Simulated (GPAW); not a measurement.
**Near-edge structure at the N K edge of wurtzite (AlN)₁₋ₓ(InN)ₓ at x = 0.125**

What does the N K edge look like in wurtzite (AlN)₁₋ₓ(InN)ₓ at x = 0.125?

Method: X-ray absorption from dipole matrix elements to empty bands, plane-wave PAW PBE, in GPAW 26.7.0.

This is a report of a sequence of runs, with most program output left out.

### 1. The starting structure

The cell holds 16 atoms: 7 Al, 8 N and 1 In. Cell: a = 6.332 Å, b = 5.484 Å, c = 5.072 Å, α = 90.0°, β = 90.0°, γ = 90.0°. 16-atom wurtzite cell, 1 of 8 Al sites taken by In at random, lattice constants typed for the ends and interpolated (Vegard).

Coordinates:

```xyz
16
Lattice="6.3323 0.0000 0.0000 0.0000 5.4839 0.0000 0.0000 0.0000 5.0721" Properties=species:S:1:pos:R:3 pbc="T T T"
Al    0.0027    0.0074    5.0680
N     6.3282    1.8186    0.6020
Al    0.0078    1.8360    2.5621
N     6.3282    0.0048    3.1526
Al    1.6029    2.7407    0.0036
N     1.6008    4.5765    0.6223
Al    1.6038    4.5701    2.5286
N     1.5917    2.7402    3.1519
Al    3.1644    0.0087    5.0674
N     3.1709    1.8338    0.6219
In    3.1814    1.8324    2.5426
N     3.1398    0.0203    3.1514
Al    4.7509    2.7553    5.0496
N     4.7650    4.5925    0.6122
Al    4.7576    4.5587    2.5364
N     4.7430    2.7445    3.1469
```

### 2. Relaxation

The cell was built by hand, so its atoms are relaxed first: near-edge features follow bond lengths closely.

Contents of relax.py:

```python
import numpy as np
from ase import Atoms
from ase.parallel import parprint, paropen
from gpaw import GPAW, PW, FermiDirac, Mixer, MixerDif, setup_paths
from ase.optimize import BFGS

atoms = Atoms('AlNAlNAlNAlNAlNInNAlNAlN',
    cell=[[6.33225, 0, 0],
     [0, 5.483889, 0],
     [0, 0, 5.072125]],
    scaled_positions=[[0.000434, 0.001356, 0.999187],
     [0.999368, 0.331631, 0.118687],
     [0.001231, 0.33479, 0.505134],
     [0.999354, 0.000872, 0.621551],
     [0.253125, 0.499768, 0.000707],
     [0.252797, 0.834541, 0.12269],
     [0.253281, 0.833369, 0.498528],
     [0.251361, 0.499689, 0.621418],
     [0.499722, 0.001584, 0.999067],
     [0.50076, 0.334399, 0.122619],
     [0.502414, 0.334144, 0.501289],
     [0.495837, 0.003707, 0.621309],
     [0.750275, 0.502441, 0.995568],
     [0.752494, 0.837445, 0.1207],
     [0.751334, 0.831291, 0.500059],
     [0.749029, 0.500457, 0.620429]],
    pbc=True)
atoms.calc = GPAW(legacy_gpaw=True, mode=PW(500, force_complex_dtype=True), xc='PBE', setups={},
    kpts={'size': (3, 3, 3), 'gamma': True}, occupations=FermiDirac(0.08),
    charge=0, mixer=Mixer(0.1, 5, 50), maxiter=150,
    convergence={'density': 0.0001, 'eigenstates': 1e-6}, txt='relax.txt')
steps = []
opt = BFGS(atoms, logfile='-')
opt.attach(lambda: steps.append([atoms.get_potential_energy(), float(np.linalg.norm(atoms.get_forces(), axis=1).max())]))
done = opt.run(fmax=0.05, steps=30)
out = dict(done=bool(done), steps=steps, frac=atoms.get_scaled_positions().tolist())
import json
with paropen('out.json', 'w') as f:
    json.dump(out, f)
```

On the command line:

```console
$ OMP_NUM_THREADS=1 mpirun -n 4 gpaw python relax.py
```

The job ended after 2.2 min (4 MPI ranks of Arm Neoverse V2, shared host; peak memory 0.29 GiB).

In 11 steps the energy fell by 2071 meV (energies extrapolated to zero smearing) and the largest force to 0.039 eV/Å. Atom 10 (N; the text counts from 1, the script from 0) is among those that moved most, by 0.24 Å.

### 3. Ground state of the crystal

A plain self-consistent run shows whether there is a gap, which decides the set-up of the core-hole run.

Contents of scf.py:

```python
import numpy as np
from ase import Atoms
from ase.parallel import parprint, paropen
from gpaw import GPAW, PW, FermiDirac, Mixer, MixerDif, setup_paths
from gpaw.test import gen
setup_paths.insert(0, '.')
gen('N', name='nch1s', xcname='PBE', corehole=(1, 0, 0), write_xml=True)
from gpaw.mpi import world
world.barrier()

atoms = Atoms('AlNAlNAlNAlNAlNInNAlNAlN',
    cell=[[6.33225, 0, 0],
     [0, 5.483889, 0],
     [0, 0, 5.072125]],
    scaled_positions=[[0.0007907, 0.0034064, 0.0026789],
     [0.0008834, 0.3330582, 0.1248313],
     [0.0007892, 0.3350632, 0.5007887],
     [0.0006643, 0.0087448, 0.6238095],
     [0.2445299, 0.5046532, 0.9997238],
     [0.248423, 0.8353209, 0.1243089],
     [0.2432533, 0.8343263, 0.50204],
     [0.2266422, 0.5155417, 0.6289263],
     [0.5007531, 0.9909892, 0.9998758],
     [0.5009705, 0.3335161, 0.0761148],
     [0.5008653, 0.3331374, 0.5028111],
     [0.5006954, 0.962597, 0.6272664],
     [0.7573294, 0.5047296, 0.9996716],
     [0.7531289, 0.8353355, 0.124255],
     [0.7580118, 0.8344584, 0.5019896],
     [0.7750177, 0.5156395, 0.628869]],
    pbc=True)
atoms.calc = calc = GPAW(legacy_gpaw=True, mode=PW(500, force_complex_dtype=True), xc='PBE', setups={1: 'nch1s'},
    kpts={'size': (4, 5, 5), 'gamma': True}, occupations=FermiDirac(0.05),
    charge=0, mixer=Mixer(0.1, 5, 50), maxiter=150,
    convergence={'density': 0.0001, 'eigenstates': 1e-6}, txt='scf.txt')
energy = atoms.get_potential_energy() + calc.get_reference_energy()
ef = calc.get_fermi_level()
out = dict(energy=energy, fermi=ef, forces=atoms.get_forces().tolist())
parprint(f'all-electron energy {energy:.4f} eV, Fermi level {ef:.4f} eV')
ev = np.array([[calc.get_eigenvalues(k, s) for k in range(len(calc.get_ibz_k_points()))] for s in range(calc.get_number_of_spins())])
out['homo'], out['lumo'], out['counts'] = ev[ev < ef].max(), ev[ev > ef].min(), sorted(set((ev < ef).sum((0, 2)).tolist()))
out['filled'] = (ev[:, 0] < ef).sum(1).tolist()
import json
with paropen('out.json', 'w') as f:
    json.dump(out, f)
```

On the command line:

```console
$ OMP_NUM_THREADS=1 mpirun -n 4 gpaw python scf.py
```

It took 72 s on 4 MPI ranks; peak memory 0.35 GiB; 4.8 min of CPU time.

The mesh shows a gap of 3.10 eV. The excited electron is kept all the same, so that all members of the series, with or without a gap, are treated alike.

### 4. Cell without a hole, the energy reference

The photon energy needs a difference of total energies, so the cell and mesh of the coming hole run are first run without a hole.

Edit scf.py of step 3 so:

```diff
@@ -32,3 +32,3 @@
 atoms.calc = calc = GPAW(legacy_gpaw=True, mode=PW(500, force_complex_dtype=True), xc='PBE', setups={1: 'nch1s'},
-    kpts={'size': (4, 5, 5), 'gamma': True}, occupations=FermiDirac(0.05),
+    kpts={'size': (3, 3, 3), 'gamma': True}, occupations=FermiDirac(0.02),
     charge=0, mixer=Mixer(0.1, 5, 50), maxiter=150,
```

The job ended after 24 s (4 MPI ranks; peak memory 0.28 GiB).

Reference energy: -218162.963 eV with the cores included.

### 5. Spectrum with XCH, N atom 2

The holes are 5.1 Å apart. In GPAW the data set carries the hole's charge, so charge=0 means a charged cell and charge=-1 a neutral one. The excited electron is kept in the cell, where it fills the lowest empty states and screens the hole. After the field has converged, empty bands are computed with the density fixed and the dipole matrix elements are summed.

The absorber has 2 Al at 1.91 Å and 2 Al at 1.92 Å (tetrahedral).

Contents of xas.py:

```python
import numpy as np
from ase import Atoms
from ase.parallel import parprint, paropen
from gpaw import GPAW, PW, FermiDirac, Mixer, MixerDif, setup_paths
from gpaw.test import gen
setup_paths.insert(0, '.')
gen('N', name='fch1s', xcname='PBE', corehole=(1, 0, 1), write_xml=True)
from gpaw.mpi import world
world.barrier()

atoms = Atoms('AlNAlNAlNAlNAlNInNAlNAlN',
    cell=[[6.33225, 0, 0],
     [0, 5.483889, 0],
     [0, 0, 5.072125]],
    scaled_positions=[[0.0007907, 0.0034064, 0.0026789],
     [0.0008834, 0.3330582, 0.1248313],
     [0.0007892, 0.3350632, 0.5007887],
     [0.0006643, 0.0087448, 0.6238095],
     [0.2445299, 0.5046532, 0.9997238],
     [0.248423, 0.8353209, 0.1243089],
     [0.2432533, 0.8343263, 0.50204],
     [0.2266422, 0.5155417, 0.6289263],
     [0.5007531, 0.9909892, 0.9998758],
     [0.5009705, 0.3335161, 0.0761148],
     [0.5008653, 0.3331374, 0.5028111],
     [0.5006954, 0.962597, 0.6272664],
     [0.7573294, 0.5047296, 0.9996716],
     [0.7531289, 0.8353355, 0.124255],
     [0.7580118, 0.8344584, 0.5019896],
     [0.7750177, 0.5156395, 0.628869]],
    pbc=True)
atoms.calc = calc = GPAW(legacy_gpaw=True, mode=PW(500, force_complex_dtype=True), xc='PBE', setups={1: 'fch1s'},
    kpts={'size': (3, 3, 3), 'gamma': True}, occupations=FermiDirac(0.04),
    charge=-1, mixer=Mixer(0.1, 5, 50), maxiter=150,
    convergence={'density': 0.0001, 'eigenstates': 1e-6}, txt='scf.txt')
energy = atoms.get_potential_energy() + calc.get_reference_energy()
ef = calc.get_fermi_level()
out = dict(energy=energy, fermi=ef, forces=atoms.get_forces().tolist())
parprint(f'all-electron energy {energy:.4f} eV, Fermi level {ef:.4f} eV')
ev = np.array([[calc.get_eigenvalues(k, s) for k in range(len(calc.get_ibz_k_points()))] for s in range(calc.get_number_of_spins())])
out['homo'], out['lumo'], out['counts'] = ev[ev < ef].max(), ev[ev > ef].min(), sorted(set((ev < ef).sum((0, 2)).tolist()))
out['filled'] = (ev[:, 0] < ef).sum(1).tolist()

from ase.units import Ha
from gpaw.xas import dipole_matrix_elements
nb = int(calc.get_number_of_electrons() / 2) + 92
top, nb = nb, nb + 8 + nb // 12
nscf = calc.fixed_density(kpts={'size': (4, 4, 4), 'gamma': True}, nbands=nb,
    convergence={'bands': top, 'eigenstates': 5e-3}, maxiter=60, txt='nscf.txt')
cell = atoms.cell.array
ops = [cell.T @ U.T @ np.linalg.inv(cell.T) for U in nscf.wfs.kd.symmetry.op_scc]
filled = [37]  # bands filled in the ground state, by spin
E = np.arange(-6, 30, 0.1)
fwhm = np.interp(E, [4, 25], [0.9, 3.5])
Y, X, zero, highest = 0, 0, 1e9, 1e9
for spin in range(nscf.get_number_of_spins()):
    wfs = nscf.wfs
    mine = wfs.bd.get_slice()  # this rank's bands
    A = dipole_matrix_elements(wfs.setups[1])
    eps = np.zeros((wfs.kd.nibzkpts, nb))
    d = np.zeros((3, A.shape[1], wfs.kd.nibzkpts, nb), complex)
    for kpt in wfs.kpt_u:
        if kpt.s == spin and 1 in kpt.P_ani:
            eps[kpt.k, mine] = kpt.eps_n * Ha
            d[:, :, kpt.k, mine] = (kpt.weight * wfs.nspins / 2) ** 0.5 * np.inner(A, kpt.P_ani[1])
    world.sum(eps)
    world.sum(d)
    T = np.einsum('amkn,bmkn->abkn', d, d.conj()).real
    T = sum(np.einsum('ai,ijkn,bj->abkn', R, T, R) for R in ops) / len(ops)
    empty = np.ones_like(eps, bool) & (np.arange(nb) >= filled[spin])
    zero, highest = min(zero, eps[empty].min()), min(highest, eps[:, top - 1].min())
    lines = [(eps, T, empty)] if spin == 0 else lines + [(eps, T, empty)]
for eps, T, empty in lines:
    f = np.einsum('aakn->akn', T).reshape(3, -1)
    x = eps.ravel() - zero
    w = np.interp(x, E, fwhm) / 2.35482
    g = np.exp(-0.5 * ((E[:, None] - x) / w) ** 2) / (w * (2 * np.pi) ** 0.5)
    Y = Y + (f * empty.ravel()) @ g.T
    X = X + (f * ~empty.ravel()) @ g.T
out.update(E=E.round(2).tolist(), xas=Y.tolist(), xes=X.tolist(), zero=zero, valid=highest - zero, nk=len(eps), nb=nb)
for i in range(0, len(E), 10):
    parprint(f'{E[i]:7.2f}', *(f'{v:10.3e}' for v in Y[:, i]))
import json
with paropen('out.json', 'w') as f:
    json.dump(out, f)
```

On the command line:

```console
$ OMP_NUM_THREADS=1 mpirun -n 4 gpaw python xas.py
```

Run time: 1.7 min. Hardware: 4 MPI ranks; peak memory 0.46 GiB; 6.8 min of CPU time.

The N K spectrum, N atom 2, excited-electron core hole (neutral cell) (energy from the bottom of the conduction band, which holds the excited electron; intensity scaled to a mean of 1 over the first 20 eV):

```tsv
E (eV)	isotropic	ε ∥ x	ε ∥ y	ε ∥ z
-2.0	0.00	0.00	0.00	0.00
-1.5	0.00	0.00	0.00	0.00
-1.0	0.00	0.00	0.00	0.00
-0.5	0.00	0.00	0.00	0.00
0.0	0.00	0.01	0.00	0.00
0.5	0.03	0.04	0.03	0.02
1.0	0.11	0.16	0.09	0.08
1.5	0.35	0.53	0.24	0.28
2.0	0.86	1.13	0.64	0.81
2.5	1.43	1.42	1.39	1.47
3.0	1.69	1.64	1.91	1.53
3.5	1.63	1.73	1.83	1.33
4.0	1.48	1.65	1.58	1.19
4.5	1.83	2.08	1.91	1.50
5.0	2.37	2.72	2.49	1.90
5.5	2.26	2.38	2.49	1.91
6.0	1.92	1.60	2.23	1.92
6.5	1.77	1.31	2.02	1.97
7.0	1.81	1.35	1.85	2.24
7.5	1.90	1.51	1.61	2.58
8.0	1.70	1.54	1.19	2.38
8.5	1.34	1.42	0.85	1.74
9.0	1.04	1.23	0.76	1.13
9.5	0.84	1.01	0.80	0.73
10.0	0.73	0.84	0.85	0.50
10.5	0.67	0.73	0.86	0.41
11.0	0.63	0.66	0.83	0.42
11.5	0.60	0.59	0.75	0.46
12.0	0.54	0.52	0.63	0.48
12.5	0.47	0.45	0.50	0.46
13.0	0.40	0.38	0.39	0.44
13.5	0.38	0.36	0.35	0.44
14.0	0.41	0.39	0.38	0.46
14.5	0.46	0.43	0.44	0.49
15.0	0.49	0.46	0.49	0.52
15.5	0.51	0.47	0.52	0.55
16.0	0.55	0.49	0.55	0.60
16.5	0.61	0.55	0.60	0.67
17.0	0.70	0.67	0.68	0.76
17.5	0.81	0.81	0.78	0.84
18.0	0.91	0.95	0.88	0.90
18.5	0.99	1.07	0.97	0.95
19.0	1.05	1.13	1.04	0.98
19.5	1.09	1.16	1.10	0.99
20.0	1.11	1.18	1.16	1.00
20.5	1.13	1.19	1.20	1.00
21.0	1.14	1.20	1.22	1.00
21.5	1.14	1.20	1.20	1.02
22.0	1.13	1.18	1.15	1.04
22.5	1.09	1.14	1.07	1.07
23.0	1.04	1.07	0.98	1.08
23.5	0.98	0.99	0.89	1.06
24.0	0.91	0.90	0.82	1.02
24.5	0.85	0.82	0.77	0.96
25.0	0.80	0.75	0.76	0.89
```

Main maxima below 24 eV (height): 3.1 eV (1.70), 5.2 eV (2.41), 7.5 eV (1.90) and 21.3 eV (1.14). A K edge sees empty p states on the absorber.

The total-energy difference is 406.86 eV. One term is added: -7.82 eV, since the hole is spin-paired here and a spin-polarised one costs that much less in the free atom (computed apart). The photon energy is then 399.04 eV. The functional leaves an error of a few eV in such absolute values.

### 6. Reference energy of the cell

The absorbing element, whose data set is made anew, changes for the next run, so it gets a reference energy of its own.

Edit scf.py of step 4 so:

```diff
@@ -6,3 +6,3 @@
 setup_paths.insert(0, '.')
-gen('N', name='nch1s', xcname='PBE', corehole=(1, 0, 0), write_xml=True)
+gen('Al', name='nch1s', xcname='PBE', corehole=(1, 0, 0), write_xml=True)
 from gpaw.mpi import world
@@ -31,3 +31,3 @@
     pbc=True)
-atoms.calc = calc = GPAW(legacy_gpaw=True, mode=PW(500, force_complex_dtype=True), xc='PBE', setups={1: 'nch1s'},
+atoms.calc = calc = GPAW(legacy_gpaw=True, mode=PW(500, force_complex_dtype=True), xc='PBE', setups={0: 'nch1s'},
     kpts={'size': (3, 3, 3), 'gamma': True}, occupations=FermiDirac(0.02),
```

On the command line:

```console
$ OMP_NUM_THREADS=1 mpirun -n 4 gpaw python scf.py
```

Run time: 25 s. Hardware: 4 MPI ranks; peak memory 0.28 GiB; 99 s of CPU time.

Reference energy: -218162.963 eV with the cores included.

### 7. Spectrum with XCH, Al atom 1

The holes are 5.1 Å apart. The excited electron is kept in the cell, where it fills the lowest empty states and screens the hole. After the field has converged, empty bands are computed with the density fixed and the dipole matrix elements are summed.

The absorber has 1 N at 1.91 Å and 3 N at 1.92 Å (tetrahedral).

Edit xas.py of step 5 so:

```diff
@@ -6,3 +6,3 @@
 setup_paths.insert(0, '.')
-gen('N', name='fch1s', xcname='PBE', corehole=(1, 0, 1), write_xml=True)
+gen('Al', name='fch1s', xcname='PBE', corehole=(1, 0, 1), write_xml=True)
 from gpaw.mpi import world
@@ -31,3 +31,3 @@
     pbc=True)
-atoms.calc = calc = GPAW(legacy_gpaw=True, mode=PW(500, force_complex_dtype=True), xc='PBE', setups={1: 'fch1s'},
+atoms.calc = calc = GPAW(legacy_gpaw=True, mode=PW(500, force_complex_dtype=True), xc='PBE', setups={0: 'fch1s'},
     kpts={'size': (3, 3, 3), 'gamma': True}, occupations=FermiDirac(0.04),
@@ -58,3 +58,3 @@
     mine = wfs.bd.get_slice()  # this rank's bands
-    A = dipole_matrix_elements(wfs.setups[1])
+    A = dipole_matrix_elements(wfs.setups[0])
     eps = np.zeros((wfs.kd.nibzkpts, nb))
@@ -62,5 +62,5 @@
     for kpt in wfs.kpt_u:
-        if kpt.s == spin and 1 in kpt.P_ani:
+        if kpt.s == spin and 0 in kpt.P_ani:
             eps[kpt.k, mine] = kpt.eps_n * Ha
-            d[:, :, kpt.k, mine] = (kpt.weight * wfs.nspins / 2) ** 0.5 * np.inner(A, kpt.P_ani[1])
+            d[:, :, kpt.k, mine] = (kpt.weight * wfs.nspins / 2) ** 0.5 * np.inner(A, kpt.P_ani[0])
     world.sum(eps)
```

On the command line:

```console
$ OMP_NUM_THREADS=1 mpirun -n 4 gpaw python xas.py
```

Elapsed: 1.7 min, on 4 MPI ranks; peak memory 0.46 GiB.

The Al K spectrum, Al atom 1, excited-electron core hole (neutral cell) (energy from the bottom of the conduction band, which holds the excited electron; intensity scaled to a mean of 1 over the first 20 eV):

```tsv
E (eV)	isotropic	ε ∥ x	ε ∥ y	ε ∥ z
-2.00	0.00	0.00	0.00	0.00
-1.25	0.00	0.00	0.00	0.00
-0.50	0.00	0.00	0.00	0.00
0.25	0.01	0.00	0.01	0.01
1.00	0.17	0.13	0.15	0.24
1.75	1.23	1.39	1.10	1.19
2.50	1.85	1.96	1.88	1.71
3.25	1.00	0.79	0.85	1.35
4.00	0.70	0.41	0.68	0.99
4.75	0.79	0.50	0.70	1.18
5.50	1.12	0.92	0.91	1.52
6.25	1.81	2.22	1.60	1.62
7.00	2.35	3.15	2.79	1.12
7.75	1.74	2.00	2.45	0.78
8.50	1.10	1.09	1.24	0.98
9.25	1.04	0.94	0.87	1.29
10.00	1.08	0.95	0.91	1.37
10.75	1.08	0.88	1.00	1.34
11.50	0.99	0.77	0.95	1.25
12.25	0.79	0.60	0.71	1.05
13.00	0.59	0.46	0.50	0.82
13.75	0.53	0.45	0.45	0.68
14.50	0.54	0.50	0.50	0.61
15.25	0.59	0.58	0.57	0.62
16.00	0.72	0.73	0.68	0.75
16.75	0.91	0.97	0.87	0.89
17.50	1.08	1.19	1.10	0.93
18.25	1.11	1.23	1.24	0.85
19.00	1.00	1.08	1.17	0.74
19.75	0.82	0.85	0.95	0.66
20.50	0.66	0.67	0.71	0.60
21.25	0.55	0.57	0.54	0.54
22.00	0.49	0.53	0.45	0.48
22.75	0.47	0.50	0.42	0.47
23.50	0.48	0.49	0.43	0.52
24.25	0.53	0.50	0.47	0.61
25.00	0.59	0.55	0.53	0.71
```

Main maxima below 24 eV (height): 2.3 eV (1.91), 7.0 eV (2.35), 10.4 eV (1.08) and 18.0 eV (1.11). 

The total-energy difference is 1573.73 eV. One term is added: -13.99 eV, since the hole is spin-paired here and a spin-polarised one costs that much less in the free atom (computed apart). The photon energy is then 1559.74 eV. The tabulated edge of the element is 1559 eV. The functional leaves an error of a few eV in such absolute values.

### 8. Outcome

```
absorber and edge                               : N K, atom 2 of the ground-state input (counted from 1)
surroundings                                    : 2 Al at 1.91 Å and 2 Al at 1.92 Å (tetrahedral)
highest intensity below 16 eV                   : 5.2 eV above the zero, height 2.41
photon energy of the zero, with the added terms : 399.0 eV (raw 406.9 eV; uncertain by a few eV)
```

In words: The N K edge of atom 2, with 2 Al at 1.91 Å and 2 Al at 1.92 Å (tetrahedral), has its highest intensity of the first 16 eV at 5.2 eV above the zero, near 404 eV in photon energy (uncertain by a few eV), 2.4 times the mean level of the first 20 eV (Gaussian full width 0.9 eV up to 4 eV, rising linearly to 3.5 eV at 25 eV). At the N K edge of atom 2 polarisation matters most near 7.9 eV, where the curves differ by 1.2 on this scale. The holes are only 5.1 Å apart, so the shape is probably not converged with cell size; no larger cell was run here. The mesh is coarse (0.31 Å⁻¹ between points), so small maxima may be mesh ripples. Lifetime broadening is put in by hand, and intensities beyond about 20 eV depend on it and on the partial waves.

[Logs are printed without paths, hosts, clocks, repeated set-up lines and the standing remarks that a program may print on its own settings, such as how far it seeks lower states.]

[Hosts, paths, dates, database ids (printed as entryN), source tags and the programs' standing remarks are cut or masked in the printed files.]

[Lists of maxima count a maximum above −3 eV only where it reaches 4 % of the highest in the window and stands out from its surroundings by 2 % of it (1.5 % where it reaches 55 %); shoulders and weaker maxima are passed over, and of the rest the first, up to two pre-edge ones and the few strongest are named.]
